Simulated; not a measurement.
# The perfect Al wire of staggered 4-rings, part 2 of 3

Wanted: the relaxed geometry and the bands of the Al wire of staggered 4-rings.

DFT PBE, plane waves, PAW; relaxation of a wire's period (the session's first sound run).

So far. Step 2 (Relaxation of atoms and period): The cell's length comes to 4.371 Å with spin left out.

### 3. Bands of the perfect wire

This step: DFT PBE, plane waves, PAW; channels and complex bands of a perfect wire.

At the relaxed period the Bloch states of the perfect wire are found at each energy: those that move forward count the open channels, and those that decay describe how a disturbance dies away inside the wire itself. An energy step of 0.035 eV is under the 0.039 eV that the program asks for its thermal average at 300 K.

Contents of input.yaml:

```yaml
crystal:
  lattice:
    - [10.759, 0.0, 0.0]
    - [0.0, 10.759, 0.0]
    - [0.0, 0.0, 4.3713338486]
  atoms:
    - { symbol: Al, position: [0.310154196, 0.500009295, 0.0] }
    - { symbol: Al, position: [0.500009295, 0.689864393, 0.0] }
    - { symbol: Al, position: [0.500009295, 0.310154196, 0.0] }
    - { symbol: Al, position: [0.689864393, 0.500009295, 0.0] }
    - { symbol: Al, position: [0.364647176, 0.635371414, 0.5] }
    - { symbol: Al, position: [0.364647176, 0.364647176, 0.5] }
    - { symbol: Al, position: [0.635371414, 0.635371414, 0.5] }
    - { symbol: Al, position: [0.635371414, 0.364647176, 0.5] }
kpoints:
  mp_grid: { grid: [1, 1, 19] }
  band_path: { path: ["Γ", Z], npoints: 50 }
scf:
  occupations: { method: fermi_dirac, width: 0.05 }
hamiltonian:
  xc: pbe
output:
  transmission:
    e_range: [-2, 2]
    de: 0.035
    kmesh: [1, 1]
    reduced_basis: true
    leads: [[0, 0]]
  dos: { e_range: [-5, 4] }
  write_potential: true
  write_density: true
  volumetric_format: npy
  elf: true
```

Launch:

```console
$ dft run input.yaml --threads 8 --pin off --max-ram 16384MiB --backend cpu --events-out ev --progress --plain --runs-dir out
```

Numbers of over 12 decimals in the logs are rounded to 6 here.

Output:

```text
[...]
Crystal: 8 atoms, lattice volume = 506.008 Å³
Basis set: ecut = 420 eV, 9955 PW (Γ)
Bands: 20, of which v1, the nominal top of the filled ones, is band 12 counted from 1 (11 counted from 0)
Symmetry: 16 space group operations
[...]
k-points: 10 of 19
[...]
SCF iter   1: F=—  HF=-4293.595793 eV  |F-HF|=—  |Δ(HF+E_count)|=         —  Δρ=2.25e-3  dr2=6.27e-2  ethr=1.77e-3  ⟨swp⟩=9.5  Hψ=1420  notcnv=0
[...]
SCF iter   6: F=-4293.582177 eV  HF=-4293.582177 eV  |F-HF|=4.38e-8  |Δ(HF+E_count)|=   2.05e-6  Δρ=2.51e-6  dr2=6.31e-8  ethr=4.17e-10  ⟨swp⟩=7.6  Hψ=975  notcnv=0
SCF 1 converged in 6 iterations: F = -4293.582177 eV  dr2 = 6.31e-8
[...]
NSCF: frozen V_eff on 51 k-points
transmission: 6 of 36 steps passed
transmission: 12 of 36 steps passed
[...]
transmission: 36 of 36 steps passed
WARN: The output density's exchange-correlation potential varies sharply where the density is thin. Do not read a vacuum level from v_tot or v_xc, or from such a field of the output density. On a cell that repeats whose density bears no net charge and no dipole along the vacuum's axis use v_es (v_loc + v_h of the components); under efield.dipole_correction with no amplitude use v_es + v_field, which holds any externa [...]
SCF converged after 6 iterations
Free energy (F): -4293.582177 eV
[...]
Internal energy: -4293.531637 eV  (E = F + TS)
E sigma→0 (E₀):  -4293.556907 eV
Entropy (-TS):   -0.050540 eV (-6.317 meV/atom)
Fermi energy:    -0.727850 eV
[...]
--- Band table (eV; the first three rows and the last of 10) ---
  k-point 0: bands = [... 8 lower, -1.6865, -1.6735, -1.3136, -1.3136, -0.6751, -0.6751, 0.3575, 0.3575, ... 4 higher]
  k-point 1: bands = [... 8 lower, -1.6672, -1.5838, -1.5838, -1.2940, -0.6568, -0.6568, 0.6579, 0.6579, ... 4 higher]
  k-point 2: bands = [... 8 lower, -2.1270, -1.6093, -1.6093, -0.6033, -0.6033, -0.5832, 0.5572, 0.5599, ... 4 higher]
  k-point 9: bands = [... 8 lower, -2.9565, -2.9377, -1.5284, -1.1554, -0.2577, -0.2577, -0.0296, -0.0296, ... 4 higher]
--- Transmission ---
  basis      : 1005 plane waves across, 6 finite elements along
  points     : 1, standing for a mesh of 1 x 1
  filling    : by the input's occupations and mesh, since the crystals that have channels conduct as metals do. If one of these is a semiconductor, that mesh has misplaced its level
  energies   : 115 from -2.000000 to 1.990000 eV about the Fermi level, 0.035000 eV apart; the leads are filled to 0.000000 eV, and channels, transmission and decay are at -0.005000 eV
  crystal 0  : Al8, at the sites [0, 0], period 4.3713 Å: whole cells are its period
    offset         : up to 0.0000 Å between an atom of the period and one for which it stands
    filled         : 8.1 meV under the level at which it is neutral
    channels       : 6.000000e0 a spin
    conductance    : 4.1707e14 S/m² at 300 K; may be off by some 0.0 % by where its bands' edges are placed, 1.2 % from the distance to neutral
```

Elapsed: 89 s, on 8 threads of Arm Neoverse V1, shared host; peak memory 2.5 GiB.

Numbers from this step:

- energy at zero smearing: -4293.5569 eV
- channels at the energy nearest the Fermi level, one spin: 6
- conductance of the lead as this run defines it: 6.231 G₀
- band gap: 0 eV

Table of open channels of the lead, one spin by energy, zero at the Fermi level:

```
energy (eV)  open channels of the lead, one spin
      -2.00                                    5
      -1.90                                    5
      -1.79                                    5
      -1.69                                    5
      -1.58                                    5
      -1.48                                    5
      -1.37                                    5
      -1.23                                    5
      -1.12                                    5
      -1.02                                    5
      -0.92                                    8
      -0.81                                    8
      -0.70                                    8
      -0.60                                    7
      -0.49                                    6
      -0.39                                    6
      -0.28                                    6
      -0.18                                    6
      -0.07                                    6
      -0.01                                    6
       0.07                                    8
       0.17                                    8
       0.28                                    8
       0.38                                    8
       0.48                                    8
       0.59                                    6
       0.69                                    8
       0.80                                    8
       0.91                                    4
       1.01                                    4
       1.11                                    6
       1.22                                    6
       1.36                                    6
       1.47                                    6
       1.57                                    4
       1.68                                    4
       1.78                                    4
       1.89                                    6
       1.99                                    6
```

The slowest values at each energy, most degenerate partners merged, listed up to 1.5 1/Å. Im kz of the slowest decaying states against energy, zero at the Fermi level:

```
energy (eV)  decay 1 (Å⁻¹)  decay 2 (Å⁻¹)  decay 3 (Å⁻¹)  decay 4 (Å⁻¹)
     -2.000         0.0447          0.550          0.780           1.11
     -1.790         0.0578          0.492          0.740           1.08
     -1.615         0.0615          0.438          0.705           1.06
     -1.405         0.0591          0.362          0.661           1.03
     -1.195         0.0488          0.264          0.613           1.00
     -0.985         0.0212         0.0880          0.560          0.976
     -0.810          0.513          0.952          0.953          0.982
     -0.600         0.0026          0.448          0.921          0.922
     -0.390         0.0553          0.371          0.888          0.891
     -0.215         0.0710          0.290          0.859          0.865
     -0.005         0.0800          0.137          0.823          0.831
      0.205         0.0847          0.785          0.797          0.828
      0.415         0.0825          0.745          0.761          0.792
      0.590        0.00807         0.0765          0.711          0.729
      0.800         0.0627          0.667          0.690          0.721
      1.010         0.0344          0.107          0.620          0.647
      1.185          0.131          0.577           0.61          0.641
      1.395          0.141          0.522          0.562          0.591
      1.605         0.0179          0.136          0.460          0.509
      1.815         0.0217          0.119          0.389          0.451
```

The electronic bands at the labelled points (eV, zero at the Fermi level):

```
  point  band 9  band 10  band 11  band 12  band 13  band 14  band 15  band 16
      Γ   -0.96    -0.95    -0.59    -0.59     0.05     0.05     1.09     1.09
halfway   -1.96    -0.53    -0.53    -0.23    -0.21     0.44     0.44     1.37
      Z   -2.41    -2.38    -0.64    -0.60     0.57     0.57     0.62     0.62
```

ELF in the ca plane at fractional y = 0.365, with atoms of Al within 0.2 Å of it. It is the smooth field of the valence electrons, not physical close to the nuclei.

Ten even steps from '_' (0.00) to '@' (0.81), each cell a mean:
```
____________________________
____________________________
....______________________..
::::::......::::::......::::
==========++++++++==========
++++****##%%%%%%%%%%##**++++
++**##%%@@@@%%##%%@@@@%%##**
++**%%@@@@**::::--%%@@@@##**
****%%@@%%::::++..++@@@@##**
####%%@@@@++....::##@@%%%%##
++**%%%%%%##**++**%%%%%%##**
..--**######******######++::
::==##%%%%####**####%%%%**--
**##%%%%%%##==--++%%@@%%%%##
**##%%@@%%--..--..**@@%%####
****%%@@@@--::==..**@@@@##**
++**%%@@@@%%++==**@@@@%%##**
++**##%%%%@@@@%%@@@@%%##**++
====++++****######****++++==
----------------------------
............................
____________________________
____________________________
____________________________
```
Columns run along c (4.4 Å), rows up along a (10.8 Å). Atoms in or near the plane, at fractional coordinates: Al at (0.50, 0.36), Al at (0.50, 0.64).

Electrostatic potential energy in the ca plane at fractional y = 0.365, with atoms of Al within 0.2 Å of it. With pseudopotentials it is smooth inside the atoms' cores, unlike the true potential.

Values in eV, 24 rows by 14 columns, each cell a mean:
```
  3   3   3   3   3   3   3   3   3   3   3   3   3   3
  3   3   3   3   3   3   3   3   3   3   3   3   3   3
  3   3   3   3   3   3   3   3   3   3   3   3   3   3
  3   3   3   3   3   3   3   3   3   3   3   3   3   3
  2   2   3   3   3   2   2   2   2   2   3   3   3   2
  2   2   2   2   1   0  -1  -1  -1   1   2   2   2   2
  1   1   1   0  -2  -7 -11 -12 -10  -5  -1   1   1   1
  0   1   0  -2  -9 -17 -16 -15 -17 -15  -6  -1   1   1
  0   0   0  -3 -13 -17  -9  -6 -11 -18  -9  -2   0   0
 -4  -3  -2  -3  -9 -17 -15 -13 -16 -15  -6  -2  -2  -4
-15 -13  -7  -3  -4  -8 -12 -13 -11  -6  -3  -4  -9 -14
-18 -18 -12  -4  -1  -1  -2  -3  -2  -1  -2  -6 -15 -19
-18 -17 -10  -4  -2  -3  -5  -6  -4  -2  -2  -5 -13 -18
-10  -8  -4  -3  -6 -13 -16 -17 -16 -10  -4  -3  -5  -9
 -2  -1  -1  -3 -12 -17 -11  -9 -14 -17  -8  -2  -1  -1
  0   0   0  -3 -12 -17 -11  -8 -13 -17  -8  -1   0   0
  1   1   1  -1  -5 -13 -17 -18 -16 -10  -3   0   1   1
  1   1   2   1   0  -3  -5  -6  -4  -2   0   1   1   1
  2   2   2   2   2   1   1   1   1   2   2   2   2   2
  3   3   3   3   3   3   3   3   3   3   3   3   3   3
  3   3   3   3   3   3   3   3   3   3   3   3   3   3
  3   3   3   3   3   3   3   3   3   3   3   3   3   3
  3   3   3   3   3   3   3   3   3   3   3   3   3   3
  3   3   3   3   3   3   3   3   3   3   3   3   3   3
```
Columns run along c (4.4 Å; values clipped at the 3rd and 97th percentile), rows up along a (10.8 Å). Atoms in or near the plane, at fractional coordinates: Al at (0.50, 0.36), Al at (0.50, 0.64).

Valence density in the ca plane at fractional y = 0.365, with atoms of Al within 0.2 Å of it. It is the smooth field of the valence electrons, not physical close to the nuclei.

Ten even steps from '_' (0.00 e/Å³) to '@' (0.25 e/Å³), each cell a mean:
```
____________________________
____________________________
____________________________
____________________________
............................
::::::::::----------::::::::
----====++****++****++====--
++++**##%%##====++%%%%##++++
****##@@@@**--::--##@@%%##**
##%%%%@@@@##====++%%@@@@%%%%
##%%@@@@@@%%####%%%%@@@@%%##
++**%%%%%%##########%%%%##++
**##%%%%%%%%######%%%%@@%%**
%%%%@@@@@@%%****##@@@@@@%%%%
####%%@@@@**----==%%@@@@%%##
++**##%%@@**----==##@@%%****
====++**####++++**####**++==
::------====++++++====------
..........::::::::::........
____________________________
____________________________
____________________________
____________________________
____________________________
```
Columns run along c (4.4 Å), rows up along a (10.8 Å). Atoms in or near the plane, at fractional coordinates: Al at (0.50, 0.36), Al at (0.50, 0.64).

By hand: the program gives 4.1707 × 10^14 S/m² over the cell's cross-section of 115.76 Å² = 1.158 × 10^-18 m², so one cell conducts 4.828 × 10^-4 S. Divided by G0 = 2e²/h = 7.748 × 10^-5 S this is 6.23 G0, a resistance of 2.07 kΩ.

At the computed energy nearest the Fermi level there are 6 channels a spin, and the thermal average gives 6.23 G₀.

### 4. Levels at the same atoms, level LDA, cutoff 420 eV

This step: DFT LDA, plane waves, PAW; bands of a perfect wire at the PBE geometry.

The atoms stay at the PBE geometry and the functional changes. At fixed atoms LDA and the gradient-corrected functionals usually give like bands; this run checks that. Against the first PBE run of this kind, the mesh along the wire has 14 points against 19.

input.yaml, the sections that differ from step 3:

```yaml
kpoints:
  mp_grid: { grid: [1, 1, 14] }
  band_path: { path: ["Γ", Z], npoints: 50 }
hamiltonian:
  xc: lda
# crystal, scf: as in step 3
# output: removed
```

Output:

```text
[...]
Crystal: 8 atoms, lattice volume = 506.008 Å³
Basis set: ecut = 420 eV, 9955 PW (Γ)
Bands: 20, of which v1, the nominal top of the filled ones, is band 12 counted from 1 (11 counted from 0)
Symmetry: 16 space group operations
[...]
k-points: 8 of 14
[...]
SCF iter   1: F=—  HF=-4095.657776 eV  |F-HF|=—  |Δ(HF+E_count)|=         —  Δρ=2.78e-3  dr2=1.07e-1  ethr=1.77e-3  ⟨swp⟩=9.6  Hψ=1136  notcnv=0
[...]
SCF iter   7: F=-4095.625917 eV  HF=-4095.625917 eV  |F-HF|=4.73e-11  |Δ(HF+E_count)|=   2.31e-8  Δρ=4.82e-7  dr2=1.89e-9  ethr=2.30e-10  ⟨swp⟩=1.0  Hψ=451  notcnv=0
SCF 1 converged in 7 iterations: F = -4095.625917 eV  dr2 = 1.89e-9
[...]
SCF converged after 7 iterations
Free energy (F): -4095.625917 eV
[...]
Internal energy: -4095.576965 eV  (E = F + TS)
E sigma→0 (E₀):  -4095.601441 eV
Entropy (-TS):   -0.048951 eV (-6.119 meV/atom)
Fermi energy:    -0.892512 eV
[...]
--- Band table (eV; the first three rows and the last of 8) ---
  k-point 0: bands = [... 8 lower, -1.8383, -1.8383, -1.4401, -1.4401, -0.8306, -0.8306, 0.1616, 0.1616, ... 4 higher]
  k-point 1: bands = [... 8 lower, -1.9029, -1.8003, -1.8003, -1.2188, -0.7971, -0.7971, 0.6777, 0.6777, ... 4 higher]
  k-point 2: bands = [... 8 lower, -2.6960, -1.6958, -1.6958, -0.6995, -0.6995, -0.1797, 0.0125, 0.0209, ... 4 higher]
  k-point 7: bands = [... 8 lower, -3.2607, -3.2307, -1.4881, -1.4422, -0.3089, -0.3089, -0.2613, -0.2613, ... 4 higher]
```

Elapsed: 2.9 s, on 8 threads; peak memory 0.84 GiB.

Numbers from this step:

| Item | Value |
| --- | --- |
| energy at zero smearing | -4095.6014 eV |

Electronic bands along the path, in eV, zero at the Fermi level:

```
  point  band 9  band 10  band 11  band 12  band 13  band 14  band 15  band 16
      Γ   -0.95    -0.95    -0.55    -0.55     0.06     0.06     1.05     1.05
halfway   -1.91    -0.51    -0.51    -0.22    -0.20     0.45     0.45     1.40
      Z   -2.37    -2.34    -0.60    -0.55     0.58     0.58     0.63     0.63
```

Bands cross the Fermi level, as under PBE at the relaxed period.

### 5. Another level of theory, level PBEsol, cutoff 420 eV

This step: DFT PBEsol, plane waves, PAW; bands of a perfect wire at the PBE geometry.

The atoms stay at the PBE geometry and the functional changes. At fixed atoms LDA and the gradient-corrected functionals usually give like bands; this run checks that. Against the first PBE run of this kind, the mesh along the wire has 14 points against 19.

Edit input.yaml of step 4 so:

```diff
@@ -20,2 +20,2 @@
 hamiltonian:
-  xc: lda
+  xc: pbesol
```

Output:

```text
[...]
Crystal: 8 atoms, lattice volume = 506.008 Å³
Basis set: ecut = 420 eV, 9955 PW (Γ)
Bands: 20, of which v1, the nominal top of the filled ones, is band 12 counted from 1 (11 counted from 0)
Symmetry: 16 space group operations
[...]
k-points: 8 of 14
[...]
--- Band table (eV; the first three rows and the last of 8) ---
  k-point 0: bands = [... 8 lower, -1.7142, -1.6851, -1.3243, -1.3243, -0.7082, -0.7082, 0.3384, 0.3384, ... 4 higher]
  k-point 1: bands = [... 8 lower, -1.7754, -1.6783, -1.6783, -1.0680, -0.6747, -0.6747, 0.8449, 0.8449, ... 4 higher]
  k-point 2: bands = [... 8 lower, -2.5649, -1.5720, -1.5720, -0.5769, -0.5769, -0.0336, 0.1431, 0.1534, ... 4 higher]
  k-point 7: bands = [... 8 lower, -3.1651, -3.1345, -1.3922, -1.3478, -0.1819, -0.1819, -0.1348, -0.1348, ... 4 higher]
[key lines of the parts left out:]
SCF converged after 6 iterations
Free energy (F): -4189.036973 eV
Fermi energy:    -0.773162 eV
```

Wall time 2.9 s (8 threads); peak memory 0.84 GiB; 20 s of CPU time.

Electronic bands along the path, in eV, zero at the Fermi level:

```
  point  band 9  band 10  band 11  band 12  band 13  band 14  band 15  band 16
      Γ   -0.94    -0.91    -0.55    -0.55     0.07     0.07     1.11     1.11
halfway   -1.94    -0.51    -0.51    -0.21    -0.19     0.45     0.45     1.39
      Z   -2.39    -2.36    -0.62    -0.57     0.59     0.59     0.64     0.64
```

Bands cross the Fermi level, as under PBE at the relaxed period.

### 6. Levels at the same atoms, level r2SCAN, cutoff 500 eV

This step: DFT r2SCAN, plane waves, PAW; bands of a perfect wire at the PBE geometry.

The atoms stay at the PBE geometry and the functional changes. r2SCAN also reads the kinetic-energy density; it often gives larger moments and wider gaps than PBE, at a higher cost. Against the first PBE run of this kind, the cutoff is 500 eV against 420 and the mesh along the wire has 14 points against 19.

Edit input.yaml of step 5 so:

```diff
@@ -20,2 +20,2 @@
 hamiltonian:
-  xc: pbesol
+  xc: r2scan
```

Output:

```text
[...]
Crystal: 8 atoms, lattice volume = 506.008 Å³
Basis set: ecut = 500 eV, 12775 PW (Γ), exchange–correlation on 320×320×128 points (64 copies of the dense FFT grid, shifted against one another)
Bands: 20, of which v1, the nominal top of the filled ones, is band 12 counted from 1 (11 counted from 0)
Symmetry: 16 space group operations
[...]
k-points: 8 of 14
[...]
--- Band table (eV; the first three rows and the last of 8) ---
  k-point 0: bands = [... 8 lower, -1.7741, -1.6096, -1.4174, -1.4174, -0.7190, -0.7190, 0.5674, 0.5674, ... 4 higher]
  k-point 1: bands = [... 8 lower, -1.8764, -1.7183, -1.7183, -0.9987, -0.6833, -0.6833, 0.9576, 0.9836, ... 4 higher]
  k-point 2: bands = [... 8 lower, -2.6770, -1.6153, -1.6153, -0.5791, -0.5791, 0.0742, 0.2006, 0.2090, ... 4 higher]
  k-point 7: bands = [... 8 lower, -3.2240, -3.2193, -1.4625, -1.4134, -0.1505, -0.1505, -0.0967, -0.0967, ... 4 higher]
[key lines of the parts left out:]
SCF converged after 6 iterations
Free energy (F): -4316.055224 eV
Fermi energy:    -0.779398 eV
```

Elapsed: 6 s, on 8 threads; peak memory 1.6 GiB.

The electronic bands at the labelled points (eV, zero at the Fermi level):

```
  point  band 9  band 10  band 11  band 12  band 13  band 14  band 15  band 16
      Γ   -0.99    -0.83    -0.64    -0.64     0.06     0.06     1.35     1.35
halfway   -2.11    -0.53    -0.53    -0.20    -0.18     0.47     0.47     1.49
      Z   -2.44    -2.44    -0.68    -0.63     0.63     0.63     0.68     0.68
```

Bands cross the Fermi level, as under PBE at the relaxed period.

(Continued in part 3 of 3.)

[Logs are printed without paths, hosts, clocks, repeated set-up lines and the standing remarks that a program may print on its own settings, such as how far it seeks lower states.]

[Hosts, paths, dates, database ids (printed as entryN), source tags and the programs' standing remarks are cut or masked in the printed files.]
